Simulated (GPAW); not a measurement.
Planning a run of GPAW 26.7.0 on Sb (buckled honeycomb monolayer). The input:

```python
import json
import numpy as np
from gpaw.mpi import world
from gpaw.response.g0w0 import G0W0

gw = G0W0('full.gpw',
    filename='gw',
    kpts=[0, 3],
    bands=(13, 17),
    ecut=24,
    nbands=45,
    truncation='2D',
    integrate_gamma='sphere',
    q0_correction=True,
    frequencies={'type': 'nonlinear', 'domega0': 0.15, 'omega2': 15.0},
    eta=0.1,
    nblocksmax=True)
gw.calculate()
res = {mode: {k: v for k, v in r.items() if k != 'sigma_eskwn'}
       for mode, r in gw.all_results.items()}

if world.rank == 0:
    with open('result.json', 'w') as f:
        json.dump(res, f, default=lambda x: x.tolist())
```

```sh
mpirun -n 4 gpaw python run.py
```

The stored states that it reads are on a 6×6×1 mesh. The cell holds 2 atoms: 2 Sb. Its edges and angles: a = 3.989 Å, b = 3.989 Å, c = 12.500 Å, α = 90.0°, β = 90.0°, γ = 120.0°. Vacuum lies along c.

How long will it take on 4 MPI ranks of Arm Neoverse V1, shared host, and how much memory?

It took 20 s; on shared hardware allow 10 s to 40 s. Peak host memory was 1.0 GiB.

The screening grows as filled bands × empty bands × pairs of k points, times the square of the screening basis for the matrix.

[Paths, hosts, dates, memory and timing lines, banners, echoed tables and standing remarks are left out of the program output.]

[Logs are printed without paths, hosts, clocks, repeated set-up lines and the standing remarks that a program may print on its own settings, such as how far it seeks lower states.]

[Runs of the session that timed out or met a known fault of the program may be left out.]

[Hosts, paths, dates, database ids (printed as entryN), source tags and the programs' standing remarks are cut or masked in the printed files.]
